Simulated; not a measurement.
**Stack of honeycomb ZnO under 1T-NiS2, shifted by a third of the diagonal in a perpendicular field**

Aim: how the stack of honeycomb ZnO under 1T-NiS2, shifted by a third of the diagonal screens a field along its normal, and what the field does to its bands. A positive field points along +c.

Program: an electronic-structure code. Level of theory: plane-wave DFT, PBE-D3(BJ), built-in PAW. Results are calculated unless marked as measured.

**1. Set-up**

The cell holds 5 atoms: 1 O, 1 Zn, 2 S and 1 Ni. Its edges and angles: a = 3.320 Å, b = 3.320 Å, c = 40.987 Å, α = 90.0°, β = 90.0°, γ = 120.0°. Regions: layer 1: honeycomb ZnO, 2 atoms (1 O and 1 Zn); layer 2: 1T-NiS2, 3 atoms (2 S and 1 Ni). Vacuum lies along c.

Structure file:

```cif
data_structure
_symmetry_space_group_name_H-M 'P 1'
_symmetry_Int_Tables_number 1
_cell_length_a 3.3200
_cell_length_b 3.3200
_cell_length_c 40.9874
_cell_angle_alpha 90.000
_cell_angle_beta 90.000
_cell_angle_gamma 120.000
_cell_volume 391.25
loop_
_atom_site_label
_atom_site_type_symbol
_atom_site_fract_x
_atom_site_fract_y
_atom_site_fract_z
_atom_site_occupancy
O1 O 0.66667 0.33333 0.43916 1
Zn2 Zn 0.33333 0.66667 0.43916 1
S3 S 0.00000 0.00000 0.51113 1
Ni4 Ni 0.33333 0.66667 0.53599 1
S5 S 0.66667 0.33333 0.56084 1
```

**2. Relaxation**

The starting cell is a guess, so the in-plane lattice and the atoms are relaxed first, with the slab cut off from its images along the normal.

input.yaml reads:

```yaml
crystal:
  lattice:
    - [3.32, 0.0, 0.0]
    - [-1.66, 2.8752043406, 0.0]
    - [0.0, 0.0, 40.9874127383]
  atoms:
    - { symbol: O, position: [0.6666666667, 0.3333333333, 0.4391592149] }
    - { symbol: Zn, position: [0.3333333333, 0.6666666667, 0.4391592149] }
    - { symbol: S, position: [0.0, 0.0, 0.5111325307] }
    - { symbol: Ni, position: [0.3333333333, 0.6666666667, 0.5359866579] }
    - { symbol: S, position: [0.6666666667, 0.3333333333, 0.5608407851] }
  periodic: [true, true, false]
kpoints:
  mp_grid: { grid: [12, 12, 1] }
hamiltonian:
  xc: pbe
  dispersion: d3bj
scf:
  occupations: { method: fermi_dirac, width: 0.05 }
  convergence: { dr2_threshold: 1.0e-09 }
relax:
  f_tol: 0.004
  max_steps: 90
  cell: {}
output:
  write_potential: true
  write_density: true
  volumetric_format: npy
```

Command:

```sh
dft run input.yaml --threads 2 --pin off --max-ram 3072MiB --backend cpu --events-out ev --progress --plain --runs-dir out
```

Numbers of over 12 decimals in the logs are rounded to 6 here.

The program printed:

```text
Warning: relax.cell: scf.convergence.dr2_threshold = 1e-9 eV is looser than the 2.22595648037e-10 eV advised for a relaxation that steers and ends on the stress (1e-10 eV for each atom of the cell: 5, times the square of relax.cell.stress_2d_tol = 0.05 N/m over 15.0 Å (the atoms' height at the walk's start and 5 Å past either face), 3.336e-2 GPa, over a crystal's default 0.05). What an SCF threshold leaves in a stress goes as its square root, and in the free energy as the threshold itself, and one threshold admits the most on a small cell: [figures from the program's tests cut] Set scf.convergence.dr2_threshold to 2.22595648037e-10 eV or tighter. [rest of the remark cut]
Engine: dft, x86_64-unknown-linux-gnu
Pseudopotentials: kind: paw
Pseudopotential: O, paw, valence charge 6, recommended cutoff 420 eV (normal), O.paw
Pseudopotential: Zn, paw, valence charge 12, recommended cutoff 420 eV (normal), Zn.paw
Pseudopotential: S, paw, valence charge 6, recommended cutoff 420 eV (normal), S.paw
Pseudopotential: Ni, paw, valence charge 18, recommended cutoff 420 eV (normal), Ni.paw
Functional definition: PBE
  parameter kappa = 0.804
  parameter beta = 0.066725
  exchange = pbe_x(kappa = kappa, mu = beta*pi^2/3)
  correlation = pbe_c(beta = beta)
Crystal: 5 atoms, lattice volume = 391.253 Å³
Basis set: ecut = 420 eV, 7757 PW (Γ), exchange–correlation on 48×48×576 points (8 copies of the dense FFT grid, shifted against one another)
Bands: 29, of which v1, the nominal top of the filled ones, is band 24 counted from 1 (23 counted from 0)
Symmetry: 6 space group operations
Space group: P3m1 (ITA 156), of the structure as read, at distance tolerance 7.3e-5 Å
k-points: 19 of 144 (time reversal used)
Non-local potential: O, projectors of the file, l = 0: 2, l = 1: 2, l = 2: 1
Non-local potential: Zn, projectors of the file, l = 0: 2, l = 1: 2, l = 2: 3, l = 3: 1
Non-local potential: S, projectors of the file, l = 0: 2, l = 1: 2, l = 2: 2
Non-local potential: Ni, projectors of the file, l = 0: 3, l = 1: 2, l = 2: 3, l = 3: 1
PAW form: soft (Blöchl's): semilocal exchange-correlation on the pseudo side does not see the compensation charge
PAW one-centre angular grid: O, 110 points (default); XC on 64 Gauss nodes
PAW one-centre angular grid: Zn, 590 points (default); XC on 64 Gauss nodes
PAW one-centre angular grid: S, 110 points (default); XC on 64 Gauss nodes
PAW one-centre angular grid: Ni, 590 points (default); XC on 64 Gauss nodes
Initial density: superposition of atomic densities (neutral atoms: chi_scale 0, normalization atom), corrected by the library's trained network
Initial wavefunctions: pseudopotential atomic-orbital guess
Functional: x = pbe(κ = 0.804, μ = 0.219515), c = pbe(β = 0.066725)
SCF iter   1: F=—  HF=-11531.758214 eV  |F-HF|=—  |Δ(HF+E_count)|=         —  Δρ=3.70e-3  dr2=1.69e-1  ethr=1.77e-3  ⟨swp⟩=14.9  Hψ=4336  notcnv=0
preconditioner: auto → Resta (q_TF=auto, 1.923 Å⁻¹)  ε∞=2.6  [insulator: Δε(μ)=0.570 eV  Ē_g=9.323 eV  σ=0.050 eV  W_gap=0.99  n_scr=24 (ndim 8)  ℏωp=11.9 eV  f_vac=0.787  D(μ)=0.02/eV (n_scr^D=0)  ε∞_Penn≈2.6  vacuum switching on, ρ_ref=6.3e-3 e/Å³]
SCF iter   2: F=—  HF=-11531.787793 eV  |F-HF|=—  |Δ(HF+E_count)|=   2.96e-2  Δρ=1.03e-2  dr2=5.37e-1  ethr=3.52e-4  ⟨swp⟩=5.1  Hψ=1413  notcnv=0  recentre
preconditioner: auto → LDOS  [insulator: Δε(μ)=0.389 eV  Ē_g=9.232 eV  σ=0.050 eV  W_gap=0.96  n_scr=24 (ndim 8)  ℏωp=11.9 eV  f_vac=0.787  D(μ)=0.10/eV (n_scr^D=2)  ε∞_Penn≈2.7  β→1.0]
SCF iter   3: F=—  HF=-11531.746180 eV  |F-HF|=—  |Δ(HF+E_count)|=   4.16e-2  Δρ=2.67e-3  dr2=5.53e-2  ethr=3.52e-4  ⟨swp⟩=4.2  Hψ=1237  notcnv=0
SCF iter   4: F=—  HF=-11531.740878 eV  |F-HF|=—  |Δ(HF+E_count)|=   5.30e-3  Δρ=5.84e-4  dr2=2.56e-3  ethr=1.15e-4  ⟨swp⟩=3.3  Hψ=934  notcnv=0
SCF iter   5: F=—  HF=-11531.740943 eV  |F-HF|=—  |Δ(HF+E_count)|=   6.50e-5  Δρ=2.87e-4  dr2=2.56e-4  ethr=5.34e-6  ⟨swp⟩=2.9  Hψ=1222  notcnv=0  defer=1
SCF iter   6: F=—  HF=-11531.740968 eV  |F-HF|=—  |Δ(HF+E_count)|=   2.53e-5  Δρ=9.54e-5  dr2=3.01e-5  ethr=5.34e-7  ⟨swp⟩=2.9  Hψ=1145  notcnv=0  defer=1
SCF iter   7: F=—  HF=-11531.740944 eV  |F-HF|=—  |Δ(HF+E_count)|=   2.47e-5  Δρ=2.21e-5  dr2=3.25e-6  ethr=6.28e-8  ⟨swp⟩=2.8  Hψ=1121  notcnv=0  defer=1
SCF iter   8: F=—  HF=-11531.740935 eV  |F-HF|=—  |Δ(HF+E_count)|=   8.80e-6  Δρ=1.13e-5  dr2=4.05e-7  ethr=6.78e-9  ⟨swp⟩=3.0  Hψ=1188  notcnv=0  defer=1
SCF iter   9: F=—  HF=-11531.740935 eV  |F-HF|=—  |Δ(HF+E_count)|=   4.42e-7  Δρ=2.79e-6  dr2=2.43e-8  ethr=8.44e-10  ⟨swp⟩=2.8  Hψ=1114  notcnv=0  defer=1
SCF iter  10: F=—  HF=-11531.740935 eV  |F-HF|=—  |Δ(HF+E_count)|=   1.79e-7  Δρ=1.23e-6  dr2=3.36e-9  ethr=5.06e-11  ⟨swp⟩=2.9  Hψ=1129  notcnv=0  defer=1
SCF iter  11: F=—  HF=-11531.740935 eV  |F-HF|=—  |Δ(HF+E_count)|=   1.04e-7  Δρ=5.84e-7  dr2=1.17e-9  ethr=2.08e-12  ⟨swp⟩=11.6  Hψ=4645  notcnv=0
SCF iter  12: F=-11531.740935 eV  HF=-11531.740935 eV  |F-HF|=1.08e-9  |Δ(HF+E_count)|=   1.31e-8  Δρ=1.06e-7  dr2=3.67e-11  ethr=2.08e-12  ⟨swp⟩=10.4  Hψ=4122  notcnv=0
SCF 1 converged in 12 iterations: F = -11531.740935 eV  dr2 = 3.67e-11
  greatest PAW one-centre occupation: 1.000 electrons in one spin orbital (limit 2), on the Ni atom at site 3 (counted from 0), in its partial waves of l = 1
relax step   1: F+E_penalty+E_count = -11531.74093548 eV  Δ(F+E_penalty+E_count) = +0.000e0 eV  max|allowed force component| = 2.227e0 eV/Å  Δτ_max = 0.0000 Å  P = +4.393 N/m  Ω = 391.253 Å³  fix = [c, alpha, beta]  reactions: c +0.000 N/m  (12 SCF iters, accepted)
Crystal: 5 atoms, lattice volume = 386.124 Å³
Basis set: ecut = 420 eV, 7685 PW (Γ), exchange–correlation on 48×48×576 points (8 copies of the dense FFT grid, shifted against one another)
Initial density: handed on by an earlier stage of this run
Initial wavefunctions: those handed on with the density
iter 1 solved again at ethr=1.75e-4 eV; its pass at ethr=3.10e-3 eV (dr2=8.42e-2 eV) is discarded
SCF iter   1: F=—  HF=-11532.055386 eV  |F-HF|=—  |Δ(HF+E_count)|=         —  Δρ=8.49e-3  dr2=8.61e-2  ethr=1.75e-4  ⟨swp⟩=2.1  Hψ=3862  notcnv=0
preconditioner: auto → Resta (q_TF=auto, 1.927 Å⁻¹)  ε∞=2.7  [insulator: Δε(μ)=0.631 eV  Ē_g=9.158 eV  σ=0.050 eV  W_gap=1.00  n_scr=24 (ndim 8)  ℏωp=12.0 eV  f_vac=0.790  D(μ)=0.01/eV (n_scr^D=0)  ε∞_Penn≈2.7  vacuum switching on, ρ_ref=6.1e-3 e/Å³]
SCF iter   2: F=—  HF=-11532.061111 eV  |F-HF|=—  |Δ(HF+E_count)|=   5.73e-3  Δρ=5.95e-3  dr2=8.02e-2  ethr=1.75e-4  ⟨swp⟩=3.2  Hψ=1035  notcnv=0
[...]
SCF 3 converged in 11 iterations: F = -11532.088661 eV  dr2 = 4.80e-10
relax step   3: F+E_penalty+E_count = -11532.08866139 eV  Δ(F+E_penalty+E_count) = -2.867e-2 eV  max|allowed force component| = 7.849e-2 eV/Å  Δτ_max = 0.1573 Å  P = +0.199 N/m  Ω = 385.302 Å³  energy of the carried Pulay correction = +1.595e-3 eV  fix = [c, alpha, beta]  reactions: c +0.000 N/m  (11 SCF iters, accepted)
[...]
relax step   4: F+E_penalty+E_count = -11532.09174949 eV  Δ(F+E_penalty+E_count) = -3.088e-3 eV  max|allowed force component| = 5.443e-2 eV/Å  Δτ_max = 0.0847 Å  P = +0.252 N/m  Ω = 385.391 Å³  energy of the carried Pulay correction = +1.571e-3 eV  fix = [c, alpha, beta]  reactions: c +0.000 N/m  (15 SCF iters, accepted)
[...]
relax step   5: F+E_penalty+E_count = -11532.09213785 eV  Δ(F+E_penalty+E_count) = -3.884e-4 eV  max|allowed force component| = 3.476e-3 eV/Å  Δτ_max = 0.0180 Å  P = +0.120 N/m  Ω = 385.930 Å³  energy of the carried Pulay correction = +1.426e-3 eV  fix = [c, alpha, beta]  reactions: c +0.000 N/m  (12 SCF iters, accepted)
[...]
relax step   6: F+E_penalty+E_count = -11532.09210891 eV  Δ(F+E_penalty+E_count) = +2.893e-5 eV  max|allowed force component| = 3.402e-3 eV/Å  Δτ_max = 0.0038 Å  P = +0.053 N/m  Ω = 386.182 Å³  energy of the carried Pulay correction = +1.358e-3 eV  fix = [c, alpha, beta]  reactions: c +0.000 N/m  (10 SCF iters, accepted)
[...]
relax step   7: F+E_penalty+E_count = -11532.09207674 eV  Δ(F+E_penalty+E_count) = +3.217e-5 eV  max|allowed force component| = 1.243e-3 eV/Å  Δτ_max = 0.0014 Å  P = +0.000 N/m  Ω = 386.325 Å³  energy of the carried Pulay correction = +1.320e-3 eV  fix = [c, alpha, beta]  reactions: c +0.000 N/m  (8 SCF iters, accepted)
Initial wavefunctions: pseudopotential atomic-orbital guess (no wavefunctions were taken with the density)
iter 1 solved again at ethr=9.64e-7 eV; its pass at ethr=3.10e-3 eV (dr2=4.63e-4 eV) is discarded
SCF iter   1: F=—  HF=-11532.090845 eV  |F-HF|=—  |Δ(HF+E_count)|=         —  Δρ=2.75e-5  dr2=4.84e-7  ethr=9.64e-7  ⟨swp⟩=4.7  Hψ=6296  notcnv=0
eigensolver tolerance schedule: the retry pair's looser diagonalisation over-reported the residual by 955.31 of it (diagonalisation noise at 0.42 of the residual, at the tolerance the schedule requests for it); recorded, not acted on — ethr = c·dr2/N_el stays at c = 1.0e-1
preconditioner: auto → Resta (q_TF=auto, 1.927 Å⁻¹)  ε∞=2.7  [insulator: Δε(μ)=0.549 eV  Ē_g=9.061 eV  σ=0.050 eV  W_gap=0.99  n_scr=24 (ndim 8)  ℏωp=11.9 eV  f_vac=0.785  D(μ)=0.02/eV (n_scr^D=0)  ε∞_Penn≈2.7  vacuum switching on, ρ_ref=6.0e-3 e/Å³]
SCF iter   2: F=—  HF=-11532.090847 eV  |F-HF|=—  |Δ(HF+E_count)|=   2.49e-6  Δρ=1.76e-5  dr2=6.13e-7  ethr=1.01e-9  ⟨swp⟩=4.2  Hψ=1738  notcnv=0
SCF iter   3: F=—  HF=-11532.090848 eV  |F-HF|=—  |Δ(HF+E_count)|=   3.10e-7  Δρ=2.50e-5  dr2=2.33e-6  ethr=1.01e-9  ⟨swp⟩=2.1  Hψ=926  notcnv=0  recentre
SCF iter   4: F=—  HF=-11532.090848 eV  |F-HF|=—  |Δ(HF+E_count)|=   9.06e-8  Δρ=1.57e-5  dr2=8.37e-7  ethr=1.01e-9  ⟨swp⟩=3.1  Hψ=1158  notcnv=0
SCF iter   5: F=—  HF=-11532.090847 eV  |F-HF|=—  |Δ(HF+E_count)|=   6.32e-8  Δρ=1.06e-6  dr2=3.66e-9  ethr=1.01e-9  ⟨swp⟩=2.8  Hψ=840  notcnv=0
SCF iter   6: F=—  HF=-11532.090847 eV  |F-HF|=—  |Δ(HF+E_count)|=   2.61e-9  Δρ=6.99e-7  dr2=5.28e-9  ethr=7.64e-12  ⟨swp⟩=3.2  Hψ=1298  notcnv=0
SCF iter   7: F=-11532.090847 eV  HF=-11532.090847 eV  |F-HF|=3.57e-10  |Δ(HF+E_count)|=  6.18e-11  Δρ=5.76e-7  dr2=6.54e-10  ethr=2.08e-12  ⟨swp⟩=12.8  Hψ=4757  notcnv=0
SCF 8 converged in 7 iterations: F = -11532.090847 eV  dr2 = 6.54e-10
  greatest PAW one-centre occupation: 1.000 electrons in one spin orbital (limit 2), on the Ni atom at site 3 (counted from 0), in its partial waves of l = 0
relax step   8: F+E_penalty+E_count = -11532.09084748 eV  Δ(F+E_penalty+E_count) = +1.229e-3 eV  max|allowed force component| = 1.345e-3 eV/Å  Δτ_max = 0.0000 Å  P = -0.025 N/m  Ω = 386.325 Å³  fix = [c, alpha, beta]  reactions: c -0.000 N/m  stress off target by 2.51e-2 N/m on what of the cell is left free  SCF on the basis re-selected at this cell (its energy is not comparable with the rows above)  (7 SCF iters)
basis re-selected at this cell: Δ(F+E_penalty+E_count) = +1.229e-3 eV, ΔP = -0.025 N/m vs the last step (what re-selecting the basis moved, of the pressure what is left beyond the Pulay correction that the steps carried, after the strain that the cell walked since its last selection, with what the two solves' SCF thresholds leave and, on support functions, any second-order correction that the steps lacked; it is no m [...]
WARN: The output density's exchange-correlation potential varies sharply where the density is thin. Do not read a vacuum level from v_tot or v_xc, or from such a field of the output density. On a cell that repeats whose density bears no net charge and no dipole along the vacuum's axis use v_es (v_loc + v_h of the components); under efield.dipole_correction with no amplitude use v_es + v_field, which holds any externa [...]
SCF converged after 7 iterations
Free energy (F): -11532.090847 eV
Harris-Foulkes:  -11532.090847 eV  (|F-HF|=3.57e-10)
Internal energy: -11532.090529 eV  (E = F + TS)
E sigma→0 (E₀):  -11532.090688 eV
Entropy (-TS):   -0.000319 eV (-0.064 meV/atom)
Fermi energy:    -5.336363 eV
--- Per-component energies (eV) ---
  E_band       = -1068.159499
  E_kinetic    = 799.111224
  E_local      = -182759.145784  (includes V_loc(G=0)·N_el)
  E_nonlocal   = 1353.427058
  E_hartree    = 90465.141097
  E_xc         = -488.608350
  E_vxc        = -428.582203  (∫ρ·V_xc dr)
  E_paw        = -4814.083649  (= ΣΔE_a)
  E_vpaw       = -963.252300  (= ΣTr[D̂ρ^β])
  E_aug_tail   = 0.002681  (compensation charges beyond the density's cutoff)
  E_ewald      = 83913.234022
  E_disp       = -1.168828  (pairwise vdW)
  E_smearing   = -0.000319  (= −TS)
  E_closure    = 0.000000  (closes the sum)
  Σ components = -11532.090847   (vs F -11532.090847, Δ=0.00e0)
--- Forces (eV/Å), atoms counted from 1 ---
  atom   1  O      0.00000000    -0.00000000     0.00134409
  atom   2  Zn     0.00000000     0.00000000    -0.00109440
  atom   3  S      0.00000000     0.00000000    -0.00024702
  atom   4  Ni     0.00000000    -0.00000000     0.00002856
  atom   5  S      0.00000000    -0.00000000    -0.00003584
  max |Σ_I F_I| component: 4.60e-6 eV/Å
--- 2D stress c σ (N/m, compression-positive) ---
       -0.025104      -0.000000      -0.000000
       -0.000000      -0.025104      -0.000000
       -0.000000      -0.000000      -0.000000
  P = ½ c Tr σ = -0.0251 N/m
--- Band table (eV; the first three rows and the last of 19) ---
  k-point 0: bands = [... 20 lower, -5.6156, -5.6156, -5.5968, -5.5968, -3.7235, -3.7235, -3.1449, -0.4338, ... 1 higher]
  k-point 1: bands = [... 20 lower, -5.9629, -5.7449, -5.7434, -5.6676, -4.1104, -3.7869, -2.8260, -0.3037, ... 1 higher]
  k-point 2: bands = [... 20 lower, -6.3617, -6.0686, -5.9236, -5.8417, -4.8196, -3.8966, -2.1461, 0.0479, ... 1 higher]
  k-point 18: bands = [... 20 lower, -7.9263, -7.1044, -7.0803, -6.3536, -4.8403, -4.7597, 0.0865, 1.7707, ... 1 higher]
  the weakly bound empty levels are not read free of the cell's end (no_gap_told)
--- Relaxed structure (7 steps of the walk, 7 accepted, 1 SCFs on fresh bases) ---
  F+E_penalty+E_count = -11532.09084748 eV   max|allowed force component| = 1.345e-3 eV/Å   (the final SCF, on the basis selected at the relaxed cell)
  cell:  # Å, volume = 386.3248 Å³
    - [3.299026, -7.761973657770657e-19, 0]
    - [-1.649513, 2.857040, 0]
    - [0, 0, 40.9874127383]
  atoms:
    - { symbol: O, position: [0.666667, 0.333333, 0.439437] }
    - { symbol: Zn, position: [0.333333, 0.666667, 0.440936] }
    - { symbol: S, position: [-2.1620285293509136e-18, 0, 0.506400] }
    - { symbol: Ni, position: [0.333333, 0.666667, 0.535249] }
    - { symbol: S, position: [0.666667, 0.333333, 0.564255] }
```

Run time: 4.8 min. Hardware: 2 threads of Intel Xeon at 2.50GHz (Skylake/Cascade Lake), shared host; peak memory 0.7 GiB; 7.2 min of CPU time.

This run has no spin polarisation, although Ni can carry a moment.

Step by step:

| step | energy less that of the first step (eV) | largest force component (eV/Å) | volume (Å³) |
| --- | --- | --- | --- |
| 1 | 0.0000 | 2.2272 | 391.25 |
| 2 | -0.3191 | 0.6278 | 386.12 |
| 3 | -0.3477 | 0.0785 | 385.30 |
| 4 | -0.3508 | 0.0544 | 385.39 |
| 5 | -0.3512 | 0.0035 | 385.93 |
| 6 | -0.3512 | 0.0034 | 386.18 |
| 7 | -0.3511 | 0.0012 | 386.32 |
| 8* | -0.3499 | 0.0013 | 386.32 |

Relaxation steps marked * repeat the geometry before them on a plane-wave basis chosen anew for their cell, so energy and pressure can jump there.

The run keeps the 6 symmetry operations that it works with, so distortions that break them were not tested.

| cell as run | before | after | change |
| --- | --- | --- | --- |
| a (Å) | 3.320 | 3.299 | -0.6 % |
| b (Å) | 3.320 | 3.299 | -0.6 % |

The atoms that moved most (Å, along periodic axes as changes of fractional coordinates times the final cell, across vacuum about the mean position):

| atom | dx | dy | dz | length |
| --- | --- | --- | --- | --- |
| S3 | 0.000 | 0.000 | -0.194 | 0.194 |
| S5 | 0.000 | 0.000 | 0.140 | 0.140 |
| Zn2 | 0.000 | 0.000 | 0.073 | 0.073 |
| Ni4 | 0.000 | 0.000 | -0.030 | 0.030 |
| O1 | 0.000 | 0.000 | 0.011 | 0.011 |

The relaxed structure:

```xyz
5
Lattice="3.2990 0.0000 0.0000 -1.6495 2.8570 0.0000 0.0000 0.0000 40.9874" Properties=species:S:1:pos:R:3
O     1.6495    0.9523   18.0114
Zn    0.0000    1.9047   18.0728
S     0.0000    0.0000   20.7560
Ni    0.0000    1.9047   21.9385
S     1.6495    0.9523   23.1274
```

Numbers from this step:

```
energy at zero smearing : -11532.0907 eV
```

The lattice constant a goes from 3.320 to 3.299 Å.

(Continued in part 2 of 2.)

[Logs are printed without paths, hosts, clocks, repeated set-up lines and the standing remarks that a program may print on its own settings, such as how far it seeks lower states.]

[Hosts, paths, dates, database ids (printed as entryN), source tags and the programs' standing remarks are cut or masked in the printed files.]

[Maps of the electrostatic potential energy from the program leave out the sawtooth potential of an applied field or a dipole correction, so their vacuum need not be flat; planar profiles and work functions include it.]
